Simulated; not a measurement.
# TiO2 monolayer (1T): modes against biaxial strain in the plane of the sheet

Aim: how do the optical modes of TiO2 monolayer (1T) shift and split under this strain?

Method: DFT PBE, scalar-relativistic, plane waves, PAW; PAW set soft_1.

This is a report of a sequence of runs, with most program output left out.

### 1. Starting point

The cell holds 3 atoms: 1 Ti and 2 O. Cell: a = 3.020 Å, b = 3.020 Å, c = 28.308 Å, α = 90.0°, β = 90.0°, γ = 120.0°. Vacuum lies along c. The height across the vacuum is the one that the program set for its solve, not the one typed.

### 2. A rough relaxation first

A rough relaxation comes first, because large forces or stress need no tight tolerances yet. The program lengthens the typed cell of 20.0 Å along the normal to 28.3 Å, as its cut-off of the electrostatics needs, and moves no atom.

Contents of input.yaml:

```yaml
crystal:
  lattice:
    - [3.02, 0.0, 0.0]
    - [-1.51, 2.6154, 0.0]
    - [0.0, 0.0, 20.0]
  atoms:
    - { symbol: Ti, position: [0.0, 0.0, 0.5] }
    - { symbol: O, position: [0.333333, 0.666667, 0.55635] }
    - { symbol: O, position: [0.666667, 0.333333, 0.44365] }
  periodic: [true, true, false]
kpoints:
  mp_grid: { grid: [9, 9, 1] }
hamiltonian:
  xc: pbe
  pseudopotentials: { kind: paw, paw: { folder: soft_1 } }
scf:
  occupations: { method: gaussian, width: 0.1 }
output:
  forces: true
  stress: true
  eigenvalues: true
relax:
  adjacent_minimum: "off"
  f_tol: 0.05
  max_steps: 80
  cell: { stress_2d_tol: 0.02 }
```

Command:

```sh
dft run input.yaml --threads 4 --pin off --max-ram 16384MiB --backend cpu --events-out ev --progress --plain --runs-dir out
```

It took 9.1 s on 4 threads of Arm Neoverse V1, shared host; peak memory 0.49 GiB.

Relaxation path:

```csv
step,energy less that of the first step (eV),largest force component (eV/Å),volume (Å³)
1,0.0000,2.8980,223.59
2,-0.4737,0.0010,230.76
3,-0.5394,0.0610,221.23
4,-0.5427,0.0136,219.03
5,-0.5427,0.0014,219.19
6*,-0.5410,0.0010,219.19
7,-0.5411,0.0000,219.07
8*,-0.5410,0.0000,219.07
```

Relaxation steps marked * repeat the geometry before them on a plane-wave basis chosen anew for their cell, so energy and pressure can jump there.

Forces are held to the 12 operations that the run works with; a distortion that breaks them can't arise in this run.

```csv
cell as run,before,after,change
a (Å),3.020,2.989,-1.0 %
b (Å),3.020,2.989,-1.0 %
```

The atoms that moved most (Å, along periodic axes as changes of fractional coordinates times the final cell, across vacuum about the mean position):

```csv
atom,dx,dy,dz,length
O3,0.000,0.000,0.162,0.162
O2,0.000,0.000,-0.162,0.162
```

Final coordinates:

```xyz
3
Lattice="2.9893 0.0000 0.0000 -1.4947 2.5888 0.0000 0.0000 0.0000 28.3080" Properties=species:S:1:pos:R:3
Ti    0.0000    0.0000   10.0000
O     0.0000    1.7259   10.9650
O     1.4947    0.8629    9.0350
```

Numbers from this step:

```yaml
gap_on_the_k_mesh: 2.752 eV
area_per_atom: 2.58 Å²
```

### 3. Relaxation

The cell and atoms are relaxed, since residual forces and stress would shift the frequencies.

Contents of input.yaml:

```yaml
crystal:
  lattice:
    - [2.9893087275, 0.0, 0.0]
    - [-1.4946543637, 2.5888172977, 0.0]
    - [0.0, 0.0, 28.308]
  atoms:
    - { symbol: Ti, position: [0.0, 0.0, 0.3532570298] }
    - { symbol: O, position: [0.3333333333, 0.6666666667, 0.3873456879] }
    - { symbol: O, position: [0.6666666667, 0.3333333333, 0.3191683718] }
  periodic: [true, true, false]
kpoints:
  mp_grid: { grid: [9, 9, 1] }
hamiltonian:
  xc: pbe
  pseudopotentials: { kind: paw, paw: { folder: soft_1 } }
scf:
  occupations: { method: gaussian, width: 0.02 }
output:
  forces: true
  stress: true
  eigenvalues: true
  write_density: true
  write_potential: true
  elf: true
  volumetric_format: npy
relax:
  adjacent_minimum: "off"
  f_tol: 0.005
  max_steps: 80
  cell: { stress_2d_tol: 0.02 }
```

The job ended after 2.6 s (4 threads; peak memory 0.48 GiB).

Little changed from the start: no atom moved by 0.005 Å and no cell edge by 0.1 %.

Electrostatic potential energy in the ac plane at fractional y = 0.000, with atoms of Ti within 0.2 Å of it. With pseudopotentials it is smooth inside the atoms' cores, unlike the true potential.

Ten even steps from '_' (-27 eV) to '@' (0 eV), each cell a mean:
```
@@@@@@@@@@@@@@@@@@@@@@@@@@@@@@
@@@@@@@@@@@@@@@@@@@@@@@@@@@@@@
@@@@@@@@@@@@@@@@@@@@@@@@@@@@@@
@@@@@@@@@@@@@@@@@@@@@@@@@@@@@@
@@@@@@@@@@@@@@@@@@@@@@@@@@@@@@
@@@@@@@@@@@@@@@@@@@@@@@@@@@@@@
@@@@@@@@@@@@@@@@@@@@@@@@@@@@@@
@@@@@@@@@@@@@@@@@@@@@@@@@@@@@@
@@@@@@@@@@@@@@@@@@@@@@@@@@@@@@
@@@@@@@@@@@@@@@@@@@@@@@@@@@@@@
@@@@@@@@@@@@@@@@@@@@@@@@@@@@@@
@@@@@@@@@@@@@@@@@@@@@@@@@@@@@@
@@@@@@@@@@@@@@@@@@@@@@@@@@@@@@
@@@@@@@@@@@@@@@@@@@@@@@@@@@@@@
======++####%%%%%%%%####++++==
__________==**####**==________
++++**####%%%%%%%%%%%%####**++
@@@@@@@@@@@@@@@@@@@@@@@@@@@@@@
@@@@@@@@@@@@@@@@@@@@@@@@@@@@@@
@@@@@@@@@@@@@@@@@@@@@@@@@@@@@@
@@@@@@@@@@@@@@@@@@@@@@@@@@@@@@
@@@@@@@@@@@@@@@@@@@@@@@@@@@@@@
@@@@@@@@@@@@@@@@@@@@@@@@@@@@@@
@@@@@@@@@@@@@@@@@@@@@@@@@@@@@@
```
Columns run along a (3.0 Å; values clipped at the 3rd and 97th percentile), rows up along c (28.3 Å). Atoms in or near the plane, at fractional coordinates: Ti at (0.00, 0.35).

Valence density in the ac plane at fractional y = 0.000, with atoms of Ti within 0.2 Å of it. It is the smooth field of the valence electrons, not physical close to the nuclei.

Ten steps, logarithmic in the rise over the least value, from '0' (0.00 × 1e0 e/Å³) to '9' (8.63 × 1e0 e/Å³), each cell a mean:
```
000000000000000
000000000000000
000000000000000
000000000000000
000000000000000
000000000000000
000000000000000
000000000000000
000000000000000
000000000000000
000000000000000
000000000000000
000000000000000
000000000000000
443323333332334
998743333334789
332222333322223
000000000000000
000000000000000
000000000000000
000000000000000
000000000000000
000000000000000
000000000000000
```
Columns run along a (3.0 Å), rows up along c (28.3 Å). Atoms in or near the plane, at fractional coordinates: Ti at (0.00, 0.35).

ELF in the ac plane at fractional y = 0.000, with atoms of Ti within 0.2 Å of it. It is the smooth field of the valence electrons, not physical close to the nuclei.

Ten even steps from '_' (0.00) to '@' (0.72), each cell a mean:
```
______________________________
______________________________
______________________________
______________________________
______________________________
______________________________
______________________________
______________________________
______________________________
______________________________
______________________________
______________________________
______________________________
__________..::::::::..________
::::::::--**%%@@@@%%**--::::::
@@@@@@##--..::====::..--##@@@@
........--**%%%%%%%%**--......
__________............________
______________________________
______________________________
______________________________
______________________________
______________________________
______________________________
```
Columns run along a (3.0 Å), rows up along c (28.3 Å). Atoms in or near the plane, at fractional coordinates: Ti at (0.00, 0.35).

### 4. Tight relaxation

Phonons need small forces and stress, so the relaxation is finished with tight tolerances on 9×9×1 k points.

Edit input.yaml of step 3 so:

```diff
@@ -16,3 +16,3 @@
 scf:
-  occupations: { method: gaussian, width: 0.02 }
+  occupations: { method: fixed }
 output:
@@ -27,4 +27,4 @@
   adjacent_minimum: "off"
-  f_tol: 0.005
-  max_steps: 80
-  cell: { stress_2d_tol: 0.02 }
+  f_tol: 0.001
+  max_steps: 60
+  cell: { stress_2d_tol: 0.002 }
```

Run time: 3.6 s. Hardware: 4 threads; peak memory 0.48 GiB.

Little changed from the start: no atom moved by 0.005 Å and no cell edge by 0.1 %.

ELF in the ac plane at fractional y = 0.000, with atoms of Ti within 0.2 Å of it. It is the smooth field of the valence electrons, not physical close to the nuclei.

Ten even steps from '_' (0.00) to '@' (0.72), each cell a mean:
```
______________________________
______________________________
______________________________
______________________________
______________________________
______________________________
______________________________
______________________________
______________________________
______________________________
______________________________
______________________________
______________________________
__________..::::::::..________
::::::::--**%%@@@@%%**--::::::
@@@@@@##--..::====::..--##@@@@
........--**%%%%%%%%**--......
__________............________
______________________________
______________________________
______________________________
______________________________
______________________________
______________________________
```
Columns run along a (3.0 Å), rows up along c (28.3 Å). Atoms in or near the plane, at fractional coordinates: Ti at (0.00, 0.35).

Electrostatic potential energy in the ac plane at fractional y = 0.000, with atoms of Ti within 0.2 Å of it. With pseudopotentials it is smooth inside the atoms' cores, unlike the true potential.

Ten even steps from '_' (-27 eV) to '@' (0 eV), each cell a mean:
```
@@@@@@@@@@@@@@@@@@@@@@@@@@@@@@
@@@@@@@@@@@@@@@@@@@@@@@@@@@@@@
@@@@@@@@@@@@@@@@@@@@@@@@@@@@@@
@@@@@@@@@@@@@@@@@@@@@@@@@@@@@@
@@@@@@@@@@@@@@@@@@@@@@@@@@@@@@
@@@@@@@@@@@@@@@@@@@@@@@@@@@@@@
@@@@@@@@@@@@@@@@@@@@@@@@@@@@@@
@@@@@@@@@@@@@@@@@@@@@@@@@@@@@@
@@@@@@@@@@@@@@@@@@@@@@@@@@@@@@
@@@@@@@@@@@@@@@@@@@@@@@@@@@@@@
@@@@@@@@@@@@@@@@@@@@@@@@@@@@@@
@@@@@@@@@@@@@@@@@@@@@@@@@@@@@@
@@@@@@@@@@@@@@@@@@@@@@@@@@@@@@
@@@@@@@@@@@@@@@@@@@@@@@@@@@@@@
======++####%%%%%%%%####++++==
__________==**####**==________
++++**####%%%%%%%%%%%%####**++
@@@@@@@@@@@@@@@@@@@@@@@@@@@@@@
@@@@@@@@@@@@@@@@@@@@@@@@@@@@@@
@@@@@@@@@@@@@@@@@@@@@@@@@@@@@@
@@@@@@@@@@@@@@@@@@@@@@@@@@@@@@
@@@@@@@@@@@@@@@@@@@@@@@@@@@@@@
@@@@@@@@@@@@@@@@@@@@@@@@@@@@@@
@@@@@@@@@@@@@@@@@@@@@@@@@@@@@@
```
Columns run along a (3.0 Å; values clipped at the 3rd and 97th percentile), rows up along c (28.3 Å). Atoms in or near the plane, at fractional coordinates: Ti at (0.00, 0.35).

Valence density in the ac plane at fractional y = 0.000, with atoms of Ti within 0.2 Å of it. It is the smooth field of the valence electrons, not physical close to the nuclei.

Ten steps, logarithmic in the rise over the least value, from '_' (0.00 × 1e0 e/Å³) to '@' (8.63 × 1e0 e/Å³), each cell a mean:
```
______________________________
______________________________
______________________________
______________________________
______________________________
______________________________
______________________________
______________________________
______________________________
______________________________
______________________________
______________________________
______________________________
______________________________
====----::------------::----==
@@@@%%##==------------==##%%@@
----::::::::--------::::::::--
______________________________
______________________________
______________________________
______________________________
______________________________
______________________________
______________________________
```
Columns run along a (3.0 Å), rows up along c (28.3 Å). Atoms in or near the plane, at fractional coordinates: Ti at (0.00, 0.35).

The largest force component left is 0.15 meV/Å, within the tolerances set.

### 5. Modes at rest

Phonons follow from the second derivative of the energy, found here by linear response.

The modes at rest are the reference of the series.

input.yaml, the sections that differ from step 4:

```yaml
crystal:
  lattice:
    - [2.9892727574, 0.0, 0.0]
    - [-1.4946363787, 2.5887861468, 0.0]
    - [0.0, 0.0, 28.308]
  atoms:
    - { symbol: Ti, position: [0.0, 0.0, 0.3532570298] }
    - { symbol: O, position: [0.3333333333, 0.6666666667, 0.3873464766] }
    - { symbol: O, position: [0.6666666667, 0.3333333333, 0.319167583] }
  periodic: [true, true, false]
output:
  eigenvalues: true
phonons:
  method: dfpt
# kpoints, hamiltonian, scf: as in step 4
# relax: removed
```

Elapsed: 17 s, on 4 threads; peak memory 0.71 GiB.

Numbers from this step:

```
sum-rule residual before enforcement                    : 2.86e-4 eV/Å²
point group                                             : -3m
highest optical mode at the zone centre (no LO-TO term) : 617.6 cm⁻¹
lowest optical zone-centre mode                         : 110.9 cm⁻¹
```

Without the LO-TO term. Patterns of degenerate modes are one choice out of their space. The modes at Γ (shares of kinetic energy by element, %):

```
mode  frequency (cm⁻¹)  symmetry  Ti %  O %
   1               0.0  acoustic    60   40
   2               0.0  acoustic    60   40
   3               0.0  acoustic    60   40
   4             110.9        Eu    40   60
   5             110.9        Eu    40   60
   6             480.4        Eg     0  100
   7             480.4        Eg     0  100
   8             577.3       A1g     0  100
   9             617.6       A2u    40   60
```

Displacements in mode 4 (110.9 cm⁻¹), the largest set to 1:
```
Ti1  0.00  0.67  0.00
O2   0.00 -1.00  0.00
O3   0.00 -1.00  0.00
```

Displacements in mode 8 (577.3 cm⁻¹), the largest set to 1:
```
Ti1  0.00  0.00  0.00
O2   0.00  0.00 -1.00
O3   0.00  0.00  1.00
```

Before it was imposed, the acoustic sum rule was missed by 2.9e-4 eV/Å². Small misses are needed for a sound result but don't prove that mesh and cutoff are converged. The lowest optical mode is real, 111 cm⁻¹.

### 6. Relaxation of a member: biaxial strain of +5 % in the plane of the sheet

The cell takes a biaxial strain of +5 % in the plane of the sheet. The cell is held, and the atoms relax in it.

input.yaml, the sections that differ from step 5:

```yaml
crystal:
  lattice:
    - [3.1387363954, 0.0, 0.0]
    - [-1.5693681977, 2.7182254542, 0.0]
    - [0.0, 0.0, 28.308]
  atoms:
    - { symbol: Ti, position: [0.0, 0.0, 0.3532570298] }
    - { symbol: O, position: [0.3333333333, 0.6666666667, 0.3856014044] }
    - { symbol: O, position: [0.6666666667, 0.3333333333, 0.3209126552] }
  periodic: [true, true, false]
output:
  forces: true
  stress: true
  eigenvalues: true
relax:
  adjacent_minimum: "off"
  f_tol: 0.001
  max_steps: 60
# kpoints, hamiltonian, scf: as in step 5
# phonons: removed
```

The job ended after 4.2 s (4 threads; peak memory 0.5 GiB).

The steps of the relaxation:

| step | energy less that of the first step (eV) | largest force component (eV/Å) |
| --- | --- | --- |
| 1 | 0.0000 | 0.2021 |
| 2 | -0.0025 | 0.0130 |
| 3 | -0.0025 | 0.0001 |
| 4 | -0.0025 | 0.0002 |

Forces are held to the 12 operations that the run works with; a distortion that breaks them can't arise in this run.

The atoms that moved most (Å):

```csv
atom,dx,dy,dz,length
O3,0.000,0.000,0.012,0.012
O2,0.000,0.000,-0.012,0.012
```

The relaxed structure:

```xyz
3
Lattice="3.1387 0.0000 0.0000 -1.5694 2.7182 0.0000 0.0000 0.0000 28.3080" Properties=species:S:1:pos:R:3
Ti    0.0000    0.0000   10.0000
O     0.0000    1.8122   10.9033
O     1.5694    0.9061    9.0967
```

Numbers from this step:

| Quantity | Value |
| --- | --- |
| gap on the k-mesh | 2.349 eV |
| area per atom | 2.844 Å² |

The largest force component left is 0.18 meV/Å.

### 7. Zone-centre modes of the member: biaxial strain of +5 % in the plane of the sheet

The zone-centre modes follow for biaxial strain of +5 % in the plane of the sheet.

input.yaml, the sections that differ from step 6:

```yaml
crystal:
  lattice:
    - [3.1387363954, 0.0, 0.0]
    - [-1.5693681977, 2.7182254542, 0.0]
    - [0.0, 0.0, 28.308]
  atoms:
    - { symbol: Ti, position: [0.0, 0.0, 0.3532570298] }
    - { symbol: O, position: [0.3333333333, 0.6666666667, 0.3851653362] }
    - { symbol: O, position: [0.6666666667, 0.3333333333, 0.3213487234] }
  periodic: [true, true, false]
output:
  eigenvalues: true
phonons:
  method: dfpt
# kpoints, hamiltonian, scf: as in step 6
# relax: removed
```

Elapsed: 20 s, on 4 threads; peak memory 0.8 GiB; 74 s of CPU time.

This step gave:

```
sum-rule residual before enforcement                    : 2.90e-4 eV/Å²
highest optical mode at the zone centre (no LO-TO term) : 553.9 cm⁻¹
lowest optical zone-centre mode                         : -219.6 cm⁻¹
```

(Part 1 of 2 ends here.)

[Logs are printed without paths, hosts, clocks, repeated set-up lines and the standing remarks that a program may print on its own settings, such as how far it seeks lower states.]

[Hosts, paths, dates, database ids (printed as entryN), source tags and the programs' standing remarks are cut or masked in the printed files.]
